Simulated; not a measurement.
# Splitting and covalency of the e_g levels at the R point in non-magnetic cubic SrMnO₃, from a Slater-Koster model

In a perovskite oxide the empty part of the metal e_g band is an antibonding mixture of metal d and oxygen p. Its position, its oxygen content and its response to bond length matter for models of transport and magnetism and for reading X-ray absorption at the oxygen edge. We ask how far the σ-bonding and σ-antibonding levels of cubic SrMnO₃ split at the zone corner R, how much d character the upper one has, and how the hopping behind the splitting changes with the Mn–O distance.

The system is a published ideal cubic cell, with the electrons constrained to be non-magnetic.

## From two-centre hoppings to a two-level problem

We start from a tight-binding Hamiltonian in orthogonal Mn d and O p orbitals. The first approximation is to keep only hopping between nearest Mn–O and nearest O–O neighbours.

In the Slater-Koster scheme the $z^2$ orbital couples to the bond-directed p orbital along $z$ with $V_{pd\sigma}$, and to those along $x$ and $y$ with $-V_{pd\sigma}/2$. The p orbital is odd, so the Bloch sum over the two oxygens on an axis gives, up to a phase, a factor $2\sin(ka/2)$. At Γ this vanishes, and the e_g level sits at $\varepsilon_d$. At R each sine is one, and the squared coupling is

$$4V_{pd\sigma}^2\left(1+\tfrac14+\tfrac14\right)=6V_{pd\sigma}^2 .$$

The three bond-directed p Bloch states are themselves coupled pairwise by $-4t_{pp}$ at R. Their symmetric (a₁g) combination drops by $8t_{pp}$, and the e_g pair rises by $4t_{pp}$:

$$\varepsilon_p'=\varepsilon_{p\sigma}+4t_{pp}.$$

At R, symmetry lets each e_g d orbital mix with just one p combination. With $\delta=(\varepsilon_d-\varepsilon_p')/2$ the levels are

$$E_\pm=\frac{\varepsilon_d+\varepsilon_p'}{2}\pm\rho,\qquad \rho=\sqrt{\delta^2+6V_{pd\sigma}^2},$$

and the d weight of the upper state is

$$w_d=\tfrac12\left(1+\frac{\delta}{\rho}\right).$$

## Dependence on bond length

In Harrison's muffin-tin-orbital argument each d orbital brings a factor $r_d^{3/2}$ into a hopping, where $r_d$ is a length fixed by the metal atom. The p state is treated as free-electron-like and brings no length of its own. The energy scale must then be built from $\hbar^2/m$ and the distance $d$, so dimensions require

$$V_{pd}\propto\frac{\hbar^2}{m}\,\frac{r_d^{3/2}}{d^{7/2}} .$$

## The numbers for SrMnO₃

The parameters were obtained by projecting computed LDA bands onto d and p orbitals. On-site levels are counted from the Fermi level.

| quantity | symbol | value | unit | origin |
| --- | --- | --- | --- | --- |
| metal-anion distance | $d$ | 1.903 | Å | from the cell |
| on-site level of the e_g orbitals, from the Fermi level | $\varepsilon_d$ | −0.6449 | eV | computed [1] |
| on-site level of the anion p orbital along the bond | $\varepsilon_{p\sigma}$ | −3.566 | eV | computed [1] |
| size of the hopping z² to p_z along z | $∣V_{pd\sigma}∣$ | 2.115 | eV | computed [1] |
| size of the hopping t₂g to p across the bond | $∣V_{pd\pi}∣$ | 1.038 | eV | computed [1] |
| size of the hopping between bond-directed p orbitals of neighbouring anions | $t_{pp}$ | 0.5406 | eV | computed [1] |
| left out of the model: hopping z² to z² on the next metal site along z (at R it adds about −3 times this to ε_d, at Γ about +3 times) | $V_{dd\sigma}$ | 0.182 | eV | computed [1] |
| left out of the model: hopping between bond-directed p orbitals one lattice constant apart along their axis (at R it adds −2 times this) | $t_{pp}'$ | −0.165 | eV | computed [1] |
| metal-anion distance in a cell of changed volume | $d'$ | 1.883 | Å | from the cell |

[1] Computed: unnamed code, constrained RPA on LDA, plane waves, PAW.

The p level at R is

$$\varepsilon_p'=-3.566+4\times0.5406=-1.404\ \text{eV}.$$

Oxygen–oxygen hopping thus reduces the d–p separation from 2.921 eV to 0.759 eV. Half the remaining difference is

$$\delta=\frac{-0.6449-(-1.404)}{2}=0.3795\ \text{eV},$$

and half the splitting is

$$\rho=\sqrt{0.3795^2+6\times2.115^2}=5.195\ \text{eV}.$$

The two levels follow:

$$E_+=\frac{-0.6449-1.404}{2}+5.195=4.171\ \text{eV},$$

$$E_-=\frac{-0.6449-1.404}{2}-5.195=-6.219\ \text{eV}.$$

Their splitting is

$$E_+-E_-=2\times5.195=10.39\ \text{eV}.$$

The d weight of the antibonding state is

$$w_d=\tfrac12\left(1+\frac{0.3795}{5.195}\right)=0.537 .$$

The width of the σ* band from Γ to R is

$$W_{\sigma^*}=4.171-(-0.6449)=4.816\ \text{eV}.$$

The head-on σ hopping is about twice the sideways π hopping:

$$\left|\frac{V_{pd\sigma}}{V_{pd\pi}}\right|=\frac{2.115}{1.038}=2.04 .$$

For the shorter bond the scaling law gives

$$|V'_{pd\sigma}|=2.115\left(\frac{1.903}{1.883}\right)^{7/2}=2.195\ \text{eV},$$

$$\delta V=2.195-2.115=0.0800\ \text{eV}.$$

| step | symbol | value | unit |
| --- | --- | --- | --- |
| level of the e_g combination of p orbitals at R | $\varepsilon_p'$ | −1.404 | eV |
| half the difference of the levels | $\delta$ | 0.3795 | eV |
| half the splitting | $\rho$ | 5.195 | eV |
| antibonding level | $E_+$ | 4.171 | eV |
| bonding level | $E_-$ | −6.219 | eV |
| splitting | $E_+ - E_-$ | 10.39 | eV |
| d weight of the antibonding state | $w_d$ | 0.537 | – |
| width of the σ* band from Γ, where it sits at ε_d, to R | $W_{\sigma^*}$ | 4.816 | eV |
| ratio of σ to π hopping | $∣V_{pd\sigma}/V_{pd\pi}∣$ | 2.04 | – |
| hopping at the new distance | $∣V'_{pd\sigma}∣$ | 2.195 | eV |
| change of the hopping | $\delta V$ | 0.0800 | eV |

## Against the full bands

The references are Kohn-Sham levels of the same LDA calculation, solved directly, and a new projection at the changed volume. Since the model parameters come from these bands, the comparison of levels tests the truncation to nearest neighbours, not LDA itself.

| quantity | estimate | reference | unit | estimate less reference |
| --- | --- | --- | --- | --- |
| antibonding e_g level at R, against the Kohn-Sham level solved directly | 4.171 | 4.159 (a) | eV | +0.012 |
| bonding e_g level at R | −6.219 | −6.229 (a) | eV | +0.010 |
| splitting | 10.39 | 10.39 (a) | eV | 0 (+0.0 %) |
| antibonding level at R less the e_g level at Γ | 4.816 | 4.260 (a) | eV | +0.556 (+13.1 %) |
| hopping at the changed volume, against a new projection there | 2.195 | 2.199 (a) | eV | −0.0040 (−0.2 %) |
| change of the hopping | 0.0800 | 0.0837 (a) | eV | −0.0037 (−4.4 %) |

(a) Full calculation, as in [1].

**The width.** The estimate is 0.556 eV too large, and the cause can be shown. The neglected hopping between neighbouring $z^2$ orbitals raises the e_g level at Γ by $3V_{dd\sigma}$, about 0.55 eV. The reference values, $4.159-4.260$, place that level at about −0.10 eV, roughly 0.54 eV above $\varepsilon_d$. The simple model therefore starts the band too low.

**The levels at R.** Their agreement to about 0.01 eV is partly a cancellation. At R the same d–d hopping lowers the d level by about 0.5 eV, while the neglected hopping $t_{pp}'$ raises the p level by about 0.3 eV. Together they would lower both $E_+$ and $E_-$ by roughly 0.1 eV and spoil the agreement, so still other neglected terms must compensate. A candidate is sideways hopping between parallel bond-directed p orbitals; with four such neighbours, about −0.05 eV each would suffice. That assignment is a conjecture.

**The covalency.** The splitting agrees with the reference, but it hardly tests $w_d$, because $\delta$ enters $\rho$ only in second order. In $w_d$ it enters in first order, at about 0.1 per eV. The two neglected terms reduce $\delta$ by about 0.4 eV, enough to reverse the order of the levels and bring $w_d$ slightly below one half. The reference levels support this reversal. Their sum, about −2.1 eV, must equal the sum of the d and p levels at R. The d–d term alone accounts for the e_g level at Γ to about 0.01 eV, so it should also place the d level at R well, near −1.2 eV. The p level then lies near −0.9 eV, and $w_d$ is about 0.49. The antibonding state is thus almost half d and half p, with the p part slightly larger; the nearest-neighbour value of 0.537 has the order the wrong way round.

**The scaling.** The change of hopping is the real test of the power law, since even an unchanged hopping would miss the new value by only about 4 %. The two distances differ by 0.020 Å and are each rounded to 0.001 Å, which leaves about 5 % doubt in the predicted change. The close agreement in the table is therefore partly luck. The volume was in fact reduced by 3 %, which fixes the ratio of the distances without rounding. With that ratio the law predicts a change about 9 % too small, and the two computed hoppings correspond to an exponent of about 3.8. The hopping thus grows slightly faster than the law says.

## Using the result

The splitting at R is about 10.4 eV, the mixing is nearly complete, and the hopping follows $d^{-7/2}$ roughly, in fact a little more steeply, over the small change tested. Because $\delta$ is small beside $\rho$, the splitting is nearly $2\sqrt6\,|V_{pd\sigma}|$. A bond 1 % shorter therefore widens it by about 3.5 %, or some 0.4 eV.

This is useful for estimating how uniform pressure changes the e_g band, or for setting up a d–p model before interactions are added. A trend estimate can bear an error of about 9 % in the change of hopping. A bandwidth needed to better than half an eV requires the d–d term at Γ.

Absolute positions should not be read directly against a measured spectrum. Mn⁴⁺ carries a local moment, which the calculation suppresses, and exchange can move the d level by the order of 1 eV, in opposite directions for the two spins. By the formulas above, such a shift moves $E_+$ by about half as much and $w_d$ by about 0.05, but leaves the splitting almost unchanged. The d weight also belongs to the chosen orbitals and energy window, so it serves to compare compounds treated alike, not as a directly measurable charge.

Wall times in the study that this comes from, which may hold more runs than are used here (SCF and constrained RPA, LDA, SrMnO3, 5 atoms, k-mesh 8×8×8, cutoff 420 eV, screening k-mesh 4×4×4): 2 runs, 45 to 60 s each, on 16 threads of Intel Xeon 6975P-C (Granite Rapids), shared host.
